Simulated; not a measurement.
# Calculated records

2H-TaSe2 bilayer (AA) in a perpendicular field. The cell holds 6 atoms: 4 Se and 2 Ta. Cell: a = 3.430 Å, b = 3.430 Å, c = 28.201 Å, α = 90.0°, β = 90.0°, γ = 120.0°. Regions: layer 1: 2H-TaSe2, 3 atoms (2 Se and 1 Ta); layer 2: 2H-TaSe2, 3 atoms (2 Se and 1 Ta). Vacuum lies along c. The calculation used plane-wave DFT, PBE-D3(BJ), built-in PAW (and 1 further level or step), with cutoff 420 eV, 18×18×1 k-mesh, smearing width 0.02585 eV, 2 layers, stack 2H-TaSe2 bilayer (AA), PAW set soft 2 in one of its runs. The gap without field is none. The work function, upper face is 5.39 eV and the equivalent conductor thickness, atoms held is 12.4 Å. It took 9 runs, 5.5 min in all on 4 threads of Intel Xeon Platinum 8488C (Sapphire Rapids), shared host (the runs of this entry). The induced dipole equals that of a perfect conductor 12.40 Å thick, while the outer atoms lie 10.20 Å apart. There is no gap over 0.03 eV, with or without the field. The program's warnings: xc potential rough in thin density. The first relaxation ran with spin and lost its moment, and the later runs have none; other magnetic states were not tried. Spin-orbit coupling is left out, which matters for the bands of elements this heavy.

[Hosts, paths, dates, database ids (printed as entryN), source tags and the programs' standing remarks are cut or masked in the printed files.]

[Maps of the electrostatic potential energy from the program leave out the sawtooth potential of an applied field or a dipole correction, so their vacuum need not be flat; planar profiles and work functions include it.]
